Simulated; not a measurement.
**Te2As (built on the sites of a database entry of BiO2): following an unstable mode**

Aim: this structure of Te2As (built on the sites of a database entry of BiO2) is to be tested for unstable modes, and one is followed downhill.

Program: an electronic-structure code. Level of theory: DFT LDA, scalar-relativistic, plane waves, PAW. Results are calculated unless marked as measured.

The structure was built from a prototype and need not be the compound's stable phase.

## 1. The starting structure

The structure is cubic, space group Fm-3m (No. 225). Conventional cell: a = 6.936 Å, b = 6.936 Å, c = 6.936 Å, α = 90.00°, β = 90.00°, γ = 90.00°. Nearest to As lie 8 Te at 3.00 Å. Nearest to Te lie 4 As at 3.00 Å. Farther neighbours and most contacts between anions are not listed.

## 2. The dispersion

The cell comes from relaxations at this level that are not shown. Stability and thermal properties need the whole zone. Linear response on a 2×2×2 q mesh gives force constants as far as a supercell of that size would.

Input file input.yaml:

```yaml
crystal:
  lattice:
    - [0.0, 3.4682328996, 3.4682328996]
    - [3.4682328996, 0.0, 3.4682328996]
    - [3.4682328996, 3.4682328996, 0.0]
  atoms:
    - { symbol: As, position: [0.0, 0.0, 0.0] }
    - { symbol: Te, position: [0.75, 0.75, 0.75] }
    - { symbol: Te, position: [0.25, 0.25, 0.25] }
kpoints:
  mp_grid: { grid: [10, 10, 10] }
hamiltonian:
  xc: lda
scf:
  occupations: { method: methfessel_paxton, width: 0.15 }
output:
  eigenvalues: true
phonons:
  method: dfpt
  qmesh: [2, 2, 2]
  temperatures: { t_max: 1000, t_step: 50 }
  qpath:
    path:
      - [[0.0, 0.0, 0.0], [0.5, 0.0, 0.5], [0.625, 0.25, 0.625]]
      - [[0.375, 0.375, 0.75], [0.0, 0.0, 0.0], [0.5, 0.5, 0.5], [0.5, 0.25, 0.75], [0.5, 0.0, 0.5]]
    npoints: 10
```

On the command line:

```sh
dft run input.yaml --threads 8 --pin off --max-ram 14336MiB --backend cpu --events-out ev --progress --plain --runs-dir out
```

Numbers of over 12 decimals in the logs are rounded to 6 here.

Log:

```text
Engine: dft, aarch64-unknown-linux-gnu
Pseudopotentials: kind: paw
Pseudopotential: As, paw, valence charge 15, recommended cutoff 420 eV (normal), As.paw
Pseudopotential: Te, paw, valence charge 16, recommended cutoff 420 eV (normal), Te.paw
Functional definition: SPW92
  exchange = slater_x
  correlation = pw_c
Crystal: 3 atoms, lattice volume = 83.436 Å³
Basis set: ecut = 420 eV, 1639 PW (Γ), exchange–correlation on 72×72×72 points (8 copies of the dense FFT grid, shifted against one another)
Bands: 29, of which v1, the nominal top of the filled ones, is band 24 counted from 1 (23 counted from 0)
Symmetry: 48 space group operations
k-points: 47 of 1000
Non-local potential: As, projectors of the file, l = 0: 2, l = 1: 2, l = 2: 3, l = 3: 1
Non-local potential: Te, projectors of the file, l = 0: 2, l = 1: 2, l = 2: 2, l = 3: 2
PAW form: soft (Blöchl's): semilocal exchange-correlation on the pseudo side does not see the compensation charge
PAW frozen core: As, regenerated for the run's functional, and the local potential with it (the file was generated under x = pbe(κ = 0.804, μ = 0.219515), c = pbe(β = 0.066725))
PAW frozen core: Te, regenerated for the run's functional, and the local potential with it (the file was generated under x = pbe(κ = 0.804, μ = 0.219515), c = pbe(β = 0.066725))
PAW one-centre angular grid: As, 590 points (default); XC on 64 Gauss nodes
PAW one-centre angular grid: Te, 590 points (default); XC on 64 Gauss nodes
Initial density: superposition of atomic densities (neutral atoms: chi_scale 0, normalization atom), corrected by the library's trained network
Initial wavefunctions: pseudopotential atomic-orbital guess
Functional: x = slater, c = lda
SCF iter   1: F=—  HF=-18427.063825 eV  |F-HF|=—  |Δ(HF+E_count)|=         —  Δρ=6.42e-3  dr2=5.28e-2  ethr=1.77e-3  ⟨swp⟩=6.6  Hψ=5883  notcnv=0
preconditioner: auto → LDOS  [metal: Δε(μ)=0.044 eV  Ē_g=9.076 eV  σ=0.150 eV  W_gap=0.24  n_scr=14 (ndim 8)  ℏωp=16.8 eV  f_vac=0.052  D(μ)=2.75/eV (n_scr^D=14)  β→1.0]
SCF iter   2: F=—  HF=-18427.047265 eV  |F-HF|=—  |Δ(HF+E_count)|=   1.66e-2  S|Δr|=    0.00e0  Δρ=9.47e-4  dr2=8.55e-4  ethr=1.12e-4  ⟨swp⟩=1.4  Hψ=1757  notcnv=0  defer=1
SCF iter   3: F=—  HF=-18427.047219 eV  |F-HF|=—  |Δ(HF+E_count)|=   4.58e-5  S|Δr|=    0.00e0  Δρ=4.48e-4  dr2=2.21e-4  ethr=1.82e-6  ⟨swp⟩=3.0  Hψ=2878  notcnv=0  defer=1
SCF iter   4: F=—  HF=-18427.046860 eV  |F-HF|=—  |Δ(HF+E_count)|=   3.59e-4  S|Δr|=    0.00e0  Δρ=1.40e-4  dr2=1.25e-5  ethr=4.70e-7  ⟨swp⟩=2.0  Hψ=1964  notcnv=0  defer=1
SCF iter   5: F=—  HF=-18427.046859 eV  |F-HF|=—  |Δ(HF+E_count)|=   1.14e-6  S|Δr|=    0.00e0  Δρ=1.84e-5  dr2=3.72e-7  ethr=2.66e-8  ⟨swp⟩=2.0  Hψ=1958  notcnv=0  defer=1
SCF iter   6: F=—  HF=-18427.046859 eV  |F-HF|=—  |Δ(HF+E_count)|=   5.00e-9  S|Δr|=    0.00e0  Δρ=3.49e-6  dr2=1.09e-8  ethr=7.91e-10  ⟨swp⟩=2.3  Hψ=2420  notcnv=0  defer=1
SCF iter   7: F=—  HF=-18427.046859 eV  |F-HF|=—  |Δ(HF+E_count)|=   1.79e-9  S|Δr|=    0.00e0  Δρ=7.88e-7  dr2=4.13e-10  ethr=2.31e-11  ⟨swp⟩=2.0  Hψ=2438  notcnv=0  defer=1
SCF iter   8: F=—  HF=-18427.046859 eV  |F-HF|=—  |Δ(HF+E_count)|=  2.84e-10  S|Δr|=    0.00e0  Δρ=1.61e-7  dr2=1.51e-11  ethr=1.00e-12  ⟨swp⟩=2.0  Hψ=2439  notcnv=0  defer=1
SCF iter   9: F=-18427.046859 eV  HF=-18427.046859 eV  |F-HF|=3.64e-12  |Δ(HF+E_count)|=    0.00e0  S|Δr|=    0.00e0  Δρ=2.30e-8  dr2=3.15e-13  ethr=1.00e-12  ⟨swp⟩=9.4  Hψ=6391  notcnv=0
SCF 1 converged in 9 iterations: F = -18427.046859 eV  dr2 = 3.15e-13
  greatest PAW one-centre occupation: 0.999 electrons in one spin orbital (limit 2), on the As atom at site 0 (counted from 0), in its partial waves of l = 2
phonons: the bands overlap, so this run is a metal and interpolates without the dipole-dipole term. If the crystal is really an insulator or semiconductor, its LO-TO splitting is missing
NSCF: frozen V_eff on 47 k-points
WARN: eigensolver did not converge in 2 slots of this pass, the one above among them; of largest residual over every band (k=29): 1 band(s) unlocked (lowest unlocked band 28, counted from 0; max residual 3.27e-4 eV among the unlocked bands, 3.27e-4 eV over every band); of lowest unlocked band (k=26): band 28
NSCF: frozen V_eff on 102 k-points
DFPT response loops at q = (0, 0, 0) (fractional): preconditioner auto → Kerker (q_TF=auto, 2.479 Å⁻¹) (partly filled bands, converged f_vac=0.054); β = 1.00, the filter's whole step (`scf.mixing.beta` (0.50) is not read by the response loops under this deck's `scf.mixing.preconditioner`; to damp them name `kerker` or `kerker_dos`, under which they read `scf.mixing.beta`, and type it under 1.00, their step now; both keys bind the ground state too); Broyden in place of MSR1
NSCF: frozen V_eff on 564 k-points
DFPT response loops at q = (0, 0, -0.5) (fractional): mixed as the last ones told, above
NSCF: frozen V_eff on 342 k-points
DFPT response loops at q = (0, -0.5, -0.5) (fractional): mixed as the last ones told, above
SCF converged after 9 iterations
Stability not checked: this state was not tested for a lower state beside it, because cold or Methfessel-Paxton smearing, or corrected tetrahedra, fill the levels in a way that the test cannot read (fill_not_monotonic; see scf.lower_state_search)
Free energy (F): -18427.046859 eV
Harris-Foulkes:  -18427.046859 eV  (|F-HF|=3.64e-12)
Internal energy: -18427.042062 eV  (E = F + TS)
E sigma→0 (E₀):  -18427.045659 eV
Entropy (-TS):   -0.004797 eV (-1.599 meV/atom)
Fermi energy:    10.090676 eV
--- Per-component energies (eV) ---
  E_band       = -739.556710
  E_kinetic    = 466.670018
  E_local      = -4168.072016  (includes V_loc(G=0)·N_el)
  E_nonlocal   = -1275.892505
  E_hartree    = 2530.953377
  E_xc         = -327.378373
  E_vxc        = -289.985062  (∫ρ·V_xc dr)
  E_paw        = -10771.204823  (= ΣΔE_a)
  E_vpaw       = -534.183626  (= ΣTr[D̂ρ^β])
  E_aug_tail   = -0.000290  (compensation charges beyond the density's cutoff)
  E_ewald      = -4885.550002
  E_core_change = 3.432552  (= ΣΔE_core)
  E_smearing   = -0.004797  (= −TS)
  E_closure    = -0.000000  (closes the sum)
  Σ components = -18427.046859   (vs F -18427.046859, Δ=0.00e0)
--- Band table (eV; the first three rows and the last of 47) ---
  k-point 0: bands = [... 20 lower, 6.5760, 6.9472, 6.9472, 6.9472, 11.0469, 11.0469, 11.0469, 14.3117, ... 1 higher]
  k-point 1: bands = [... 20 lower, 6.3321, 7.1930, 7.1930, 7.8311, 10.9414, 10.9626, 10.9626, 14.6932, ... 1 higher]
  k-point 2: bands = [... 20 lower, 6.0765, 7.4542, 7.4542, 8.9371, 10.9034, 10.9272, 10.9272, 15.6255, ... 1 higher]
  k-point 46: bands = [... 20 lower, 7.2361, 7.3652, 10.6870, 10.8355, 11.2878, 11.8783, 12.0797, 15.8743, ... 1 higher]
--- Phonons (Γ-DFPT): 2 representative perturbations + reference (Σ response iterations 6) ---
  ASR residual: 4.795e-5 → 0.000e0 eV/Å²; symmetrization residual: 6.995e-7 eV/Å²
  ASR residual per site (eV/Å²): 4.79e-5 2.18e-5 2.18e-5
  Γ frequencies (cm⁻¹): 0.00 0.00 0.00 50.11 50.11 50.11 84.47 84.47 84.47
--- Phonons (arbitrary-q DFPT): 3 irreducible q on the 2×2×2 mesh ---
  q = [0.0000, 0.0000, 0.0000] (star 1, of the zone-centre solve; hermiticity 7.74e-7, symmetrization 2.30e-11): -0.00 0.00 0.00 50.11 50.11 50.11 84.47 84.47 84.47
  q = [0.0000, 0.0000, -0.5000] (star 4, 2 solved perturbations on 282 of 1000 k-point pairs; hermiticity 8.95e-6, symmetrization 3.28e-11): -51.25 -38.26 -38.26 25.66 25.66 49.34 49.34 75.05 91.95
  q = [0.0000, -0.5000, -0.5000] (star 3, 4 solved perturbations in 546 linear systems a pass and spin channel, the states on 171 of 1000 k-point pairs; hermiticity 3.12e-6, symmetrization 2.81e-12): -72.46 -61.19 -61.19 43.50 43.50 62.92 86.98 86.98 108.26
  sum rule: each row above includes the acoustic sum rule's correction from the zone centre's row sums; it moved no ω² by more than (0.42 cm⁻¹)²
  mesh force constants: q→R imaginary residual 1.12e-16; ASR residual 4.795e-5 → 0.000e0 eV/Å²; symmetrization residual 2.220e-15 eV/Å²
  interpolated dispersion: 62 rows × 9 modes
  density of states and harmonic sums: on the 16×16×16 q-mesh, interpolated from the force constants of a 2×2×2 supercell (no non-analytic term)
  largest difference from the sums on the solved wave vectors: F 1.44e-2 eV, S 4.14e-5 and C_V 1.54e-5 eV/K
  zero-point energy: 0.021617 eV/cell   skipped modes (ω ≤ 0): 431, of them read as no rigid motion or as one in doubt: 428 (3.178e0 modes/cell left out, lowest -72.46 cm⁻¹)   left out of the sums: 3.53e-1 of the cell's modes: C_V's classical limit lies that fraction below 3 k_B per atom; for a crystal, a wire or a layer, F and S can be off by more, and a phonons.interpolated_qmesh denser along its periods is the remedy for the sampling
```

Run time: 52 s. Hardware: 8 threads of Arm Neoverse V1, shared host; peak memory 1.8 GiB; 6.6 min of CPU time.

This step gave:

| Property | Result |
| --- | --- |
| volume per atom | 27.81 Å³ |
| gap on the k-mesh | 0 eV |
| sum-rule residual before enforcement | 4.79e-5 eV/Å² |
| lowest frequency on the path | -72.46 cm⁻¹ |
| point group | m-3m |
| highest frequency on the path or at a solved wavevector | 108.3 cm⁻¹ |
| highest optical mode at the zone centre (no LO-TO term) | 84.47 cm⁻¹ |
| lowest optical zone-centre mode | 50.11 cm⁻¹ |
| lowest mode on the q mesh (acoustic modes at Γ apart) | -72.46 cm⁻¹ |

Frequencies (cm⁻¹) solved at each irreducible wavevector; negative means imaginary. Frequencies by wavevector, by row:

| q in reciprocal lattice units | star | mode 1 | mode 2 | mode 3 | mode 4 | mode 5 | mode 6 | mode 7 | mode 8 | mode 9 |
| --- | --- | --- | --- | --- | --- | --- | --- | --- | --- | --- |
| 0 0 0 | 1 | 0 | 0 | 0 | 50.1 | 50.1 | 50.1 | 84.5 | 84.5 | 84.5 |
| 0 0 -0.5 | 4 | -51.2 | -38.3 | -38.3 | 25.7 | 25.7 | 49.3 | 49.3 | 75 | 92 |
| 0 -0.5 -0.5 | 3 | -72.5 | -61.2 | -61.2 | 43.5 | 43.5 | 62.9 | 87 | 87 | 108.3 |

Interpolated from a 2×2×2 q mesh. The phonon branches at the labelled points (cm⁻¹):

| point | branch 1 | branch 2 | branch 3 | branch 4 | branch 5 | branch 6 | branch 7 | branch 8 | branch 9 |
| --- | --- | --- | --- | --- | --- | --- | --- | --- | --- |
| Γ | 0 | 0 | 0 | 50 | 50 | 50 | 84 | 84 | 84 |
| halfway | -36 | -36 | 22 | 29 | 29 | 53 | 76 | 84 | 84 |
| X | -72 | -61 | -61 | 44 | 44 | 63 | 87 | 87 | 108 |
| halfway | -70 | -60 | -59 | 37 | 39 | 62 | 85 | 88 | 106 |
| U | -62 | -55 | -53 | 16 | 27 | 61 | 78 | 88 | 101 |
| jump to K | -62 | -55 | -53 | 16 | 27 | 61 | 78 | 88 | 101 |
| halfway | -37 | -20 | 12 | 13 | 47 | 48 | 67 | 71 | 87 |
| Γ | 0 | 0 | 0 | 50 | 50 | 50 | 84 | 84 | 84 |
| halfway | 2 | 6 | 6 | 33 | 33 | 57 | 67 | 67 | 86 |
| L | -51 | -38 | -38 | 26 | 26 | 49 | 49 | 75 | 92 |
| halfway | -53 | -48 | -36 | -28 | -9 | 63 | 64 | 85 | 94 |
| W | -61 | -47 | -46 | -27 | -27 | 71 | 71 | 94 | 98 |
| halfway | -66 | -61 | -54 | 25 | 36 | 63 | 82 | 89 | 104 |
| X | -72 | -61 | -61 | 44 | 44 | 63 | 87 | 87 | 108 |

The phonon branches as a text plot (rows in cm⁻¹):

```
    105 |         *********                                 *****
     97 |        *         **                        *******
     89 |       * ********** ****            ********  *** ******
     82 |*********     ***  ***  ************       ***      **
     74 |  *   *          **   ***  *     **   *****      ***
     67 |   ***             ***** **        ***       **** ***
     59 |        **************  *          ***     ***       ***
     52 |********              *     ****      *****
     44 | ***     *****         ******   ***                   **
     37 |       **     **      *  ***     **                  *
     29 |  **  *        ***      *  *    * *******           **
     22 |    ***         * * **   **              **        *
     14 | ***             * *   ******  ****       **        *
      7 | *                          *  *   *        *
     -1 |*                            **    *
     -8 |                      *                      *
    -16 |    **            *                        *  *   *
    -24 |                   ******           *       *  *** *
    -31 |                    ***             ***      ****
    -39 |      **           *** *             * *********  *
    -46 |       *          *****               *    ******* *
    -54 |        *      *****                   ********   * **
    -61 |         *********                             *********
    -69 |         *******                                     ***
         Γ           X  U|K            Γ         L        W     X
```

Symmetry leaves 3 wavevectors to solve. The lowest mode among them, the acoustic zeros apart, lies at q = (0, -0.5, -0.5) and is imaginary, 72.5i cm⁻¹, so the energy falls along it.

## 3. The mode frozen in, largest atomic shift 0 Å

The mode followed lies at q = (0, -0.5, -0.5) with frequency 61.2i cm⁻¹ and is 2-fold degenerate, one of the unstable modes though not the softest. At small amplitude the distorted cell has space group no. 11 by a symmetry search on the positions. The undistorted cell that holds it gives the zero of energy on the same k mesh.

System of this step: Te2As (built on the sites of a database entry of BiO2). It takes space group Fm-3m (No. 225, cubic). The conventional cell has a = 6.936 Å, b = 6.936 Å, c = 6.936 Å, α = 90.00°, β = 90.00°, γ = 90.00°. As has 8 Te at 3.00 Å nearest. Nearest to Te lie 4 As at 3.00 Å. Farther neighbours and most contacts between anions are not listed.

Input file input.yaml:

```yaml
crystal:
  lattice:
    - [0.0, -3.4682328996, -3.4682328996]
    - [0.0, 3.4682328996, -3.4682328996]
    - [6.9364657992, 0.0, 0.0]
  atoms:
    - { symbol: As, position: [0.5, 0.5, 0.5] }
    - { symbol: As, position: [0.0, 0.0, 0.0] }
    - { symbol: Te, position: [0.0, 0.5, 0.25] }
    - { symbol: Te, position: [0.5, 0.0, 0.75] }
    - { symbol: Te, position: [0.0, 0.5, 0.75] }
    - { symbol: Te, position: [0.5, 0.0, 0.25] }
kpoints:
  mp_grid: { grid: [6, 6, 4] }
hamiltonian:
  xc: lda
scf:
  occupations: { method: methfessel_paxton, width: 0.15 }
output:
  forces: true
  stress: true
  eigenvalues: true
```

Log:

```text
[...]
Crystal: 6 atoms, lattice volume = 166.872 Å³
Basis set: ecut = 420 eV, 3299 PW (Γ)
Bands: 57, of which v1, the nominal top of the filled ones, is band 47 counted from 1 (46 counted from 0)
Symmetry: 32 space group operations
[...]
k-points: 30 of 144
[...]
k-point 0: bands = [... 43 lower, 6.9499, 6.9499, 10.1451, 10.5849, 10.5849, 11.0447, 11.0482, 11.0482, ... 6 higher]
  k-point 1: bands = [... 43 lower, 7.8804, 7.8804, 9.8188, 9.9801, 9.9801, 10.1560, 10.5455, 11.3598, ... 6 higher]
  k-point 2: bands = [... 43 lower, 8.6727, 8.9552, 8.9552, 8.9552, 8.9552, 9.4780, 9.4780, 12.0743, ... 6 higher]
  k-point 29: bands = [... 43 lower, 7.4789, 10.5325, 10.5325, 10.8911, 10.8911, 11.2262, 11.2262, 12.0024, ... 6 higher]
[key lines of the parts left out:]
SCF converged after 6 iterations
Free energy (F): -36854.144545 eV
Fermi energy:    10.061488 eV
P = ⅓ Tr σ = -0.1157 GPa (-1.157 kbar)
```

The job ended after 2.1 s (8 threads; peak memory 0.73 GiB; 15 s of CPU time).

Numbers from this step:

- pressure: -0.1157 GPa
- energy from the undistorted cell: 0 meV/atom

The run ends at a pressure of -0.12 GPa.

## 4. The mode frozen in, largest atomic shift 0.6 Å

The atoms are moved along the unstable eigenvector, the largest shift by 0.6 Å, with the cell fixed.

input.yaml, the sections that differ from step 3:

```yaml
crystal:
  lattice:
    - [0.0, -3.4682328996, -3.4682328996]
    - [0.0, 3.4682328996, -3.4682328996]
    - [6.9364657992, 0.0, 0.0]
  atoms:
    - { symbol: As, position: [0.599759082, 0.5707983861, 0.5] }
    - { symbol: As, position: [-0.099759082, -0.0707983861, 0.0] }
    - { symbol: Te, position: [0.0169937408, 0.4879396502, 0.25] }
    - { symbol: Te, position: [0.4830062592, 0.0120603498, 0.75] }
    - { symbol: Te, position: [0.0169937408, 0.4879396502, 0.75] }
    - { symbol: Te, position: [0.4830062592, 0.0120603498, 0.25] }
# kpoints, hamiltonian, scf, output: as in step 3
```

Log:

```text
[...]
Crystal: 6 atoms, lattice volume = 166.872 Å³
Basis set: ecut = 420 eV, 3299 PW (Γ)
Bands: 57, of which v1, the nominal top of the filled ones, is band 47 counted from 1 (46 counted from 0)
Symmetry: 4 space group operations
[...]
k-points: 60 of 144
[...]
k-point 0: bands = [... 43 lower, 7.2185, 7.5673, 10.2970, 10.4980, 10.6629, 11.1700, 11.2558, 11.2986, ... 6 higher]
  k-point 1: bands = [... 43 lower, 7.8834, 8.1524, 9.9723, 10.1836, 10.3110, 10.3822, 10.5104, 10.9738, ... 6 higher]
  k-point 2: bands = [... 43 lower, 8.0709, 9.1237, 9.1237, 9.2768, 9.2768, 10.2861, 10.2861, 11.1357, ... 6 higher]
  k-point 59: bands = [... 43 lower, 7.7128, 10.3736, 10.3736, 10.4486, 10.4486, 11.1706, 11.1706, 12.3663, ... 6 higher]
[key lines of the parts left out:]
SCF converged after 7 iterations
Free energy (F): -36854.303392 eV
Fermi energy:    9.907428 eV
P = ⅓ Tr σ = 1.8803 GPa (18.803 kbar)
```

The job ended after 5 s (8 threads; peak memory 0.84 GiB; 38 s of CPU time).

Numbers from this step:

* pressure: 1.880 GPa
* energy from the undistorted cell: -26.82 meV/atom

The energy, extrapolated to zero smearing, is -26.82 meV/atom against the undistorted cell.

The run ends at a pressure of 1.88 GPa, with forces up to 0.20 eV/Å.

## 5. Energy along the mode, all amplitudes (two of the runs are shown above)

An imaginary frequency means negative curvature, so the energy should fall and then rise again as anharmonic terms take over.

This step gave:

- depth at the lowest point sampled: 26.82 meV/atom
- largest atomic shift at that point: 0.6 Å

Table of energy from the parent by largest atomic shift:

| largest atomic shift (Å) | energy from the parent (meV/atom) |
| --- | --- |
| 0.000 | 0 |
| 0.040 | -0.254 |
| 0.080 | -1.02 |
| 0.140 | -3.15 |
| 0.220 | -7.40 |
| 0.320 | -14.3 |
| 0.450 | -23.3 |
| 0.600 | -26.8 |

Displacement at unit largest shift by atom:

| atom | x (Å) | y (Å) | z (Å) | size |
| --- | --- | --- | --- | --- |
| As1 | 0.00 | -0.17 | -0.99 | 1.00 |
| As2 | 0.00 | 0.17 | 0.99 | 1.00 |
| Te3 | 0.00 | -0.17 | -0.03 | 0.17 |
| Te4 | 0.00 | 0.17 | 0.03 | 0.17 |
| Te5 | 0.00 | -0.17 | -0.03 | 0.17 |
| Te6 | 0.00 | 0.17 | 0.03 | 0.17 |

The lowest of the steps tried is the last one, at 0.6 Å, 26.8 meV/atom below the parent; the bottom of the well need not coincide with a step.

[end of part 1 of 3]

[Logs are printed without paths, hosts, clocks, repeated set-up lines and the standing remarks that a program may print on its own settings, such as how far it seeks lower states.]

[Hosts, paths, dates, database ids (printed as entryN), source tags and the programs' standing remarks are cut or masked in the printed files.]
